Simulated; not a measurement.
Entries from a set of simulations; values are calculated unless marked as measured.

```json
{"subject": "Effective band structure of In7GaP8 (In on 88 % of the Ga sites, one arrangement)", "lattice_ang": [[0.0, 5.8168, 5.8168], [5.8168, 0.0, 5.8168], [5.8168, 5.8168, 0.0]], "atoms": [["In", 0.0004, 0.9996, 0.0004], ["In", 0.0004, 0.9996, 0.4996], ["Ga", 0.0, 0.5, 0.0], ["In", 0.0004, 0.5004, 0.4996], ["In", 0.4996, 0.9996, 0.0004], ["In", 0.5, 0.0, 0.5], ["In", 0.4996, 0.5004, 0.0004], ["In", 0.4996, 0.5004, 0.4996], ["P", 0.1197, 0.1408, 0.1197], ["P", 0.1251, 0.125, 0.625], ["P", 0.1197, 0.6197, 0.1197], ["P", 0.1197, 0.6197, 0.6408], ["P", 0.625, 0.125, 0.1251], ["P", 0.625, 0.125, 0.625], ["P", 0.6408, 0.6197, 0.1197], ["P", 0.625, 0.6251, 0.625]], "method": "DFT, LDA, plane-wave PAW, scalar-relativistic; PAW set soft_1", "program": "unnamed code", "settings_of_one_run": "cutoff 420 eV, 4×4×4 k-mesh, Fermi-Dirac occupations, smearing width 0.02 eV, photon energies (21.2, 40.8, 1486.7, 2150, 5414.7) eV, gaussian fwhm 0.45 eV, lorentzian fwhm at zero 0.1 eV, lorentzian slope 0.03 eV per eV, sample temperature 20 K, light unpolarised, analyser angle 60 deg from the beam (unpolarised) or the polarisation (linear), emission gaussian fwhm 0.8 eV, DOS method Gaussian, spectral half width 0.1 eV, supercell matrix ([2, 0, 0], [0, 2, 0], [0, 0, 2]), paw, PAW set soft 1", "cost": "2 runs, 56 s in all on 4 threads of Intel Xeon Platinum 8259CL at 2.50GHz (Skylake/Cascade Lake), shared host (the runs of this entry)", "notes": "The structure was built from a prototype and need not be the compound’s stable phase. At 1486.7 eV the valence spectrum has its highest listed peak within 13 eV at 9.6 eV (P 3s), and the deeper In 4d line at 14.1 eV is higher still (without the spin–orbit splitting that a measurement shows). Spin–orbit coupling is left out, which matters for the heavy atoms here. Semilocal Kohn–Sham gaps are too small.", "results": {"least_gap_of_the_main_run_on_its_meshes_and_path": "0.46 eV", "valence_top_among_the_solved_points": "0.00 eV, weight 0.96 at (0.00, 0.00, 0.00) of the small cell's zone", "conduction_bottom_among_the_solved_points": "0.46 eV, weight 0.84 at (0.00, 0.00, 0.00) of the small cell's zone", "weight_of_the_stored_levels_near_the_edges_6_ev_each_way_at_most_held_by_levels_of_under_half_a_state": "23 %, in 8.4 levels a point", "strongest_listed_peak_within_13_ev_of_the_zero_at_1486p7_ev": "9.6 eV binding, mostly P 3s", "strongest_listed_peak_within_13_ev_of_the_zero_at_21p2_ev": "1.9 eV binding, mostly P 3p"}}
```

[Logs are printed without paths, hosts, clocks, repeated set-up lines and the standing remarks that a program may print on its own settings, such as how far it seeks lower states.]

[Hosts, paths, dates, database ids (printed as entryN), source tags and the programs' standing remarks are cut or masked in the printed files.]

[Maps of the electrostatic potential energy from the program leave out the sawtooth potential of an applied field or a dipole correction, so their vacuum need not be flat; work functions include it.]
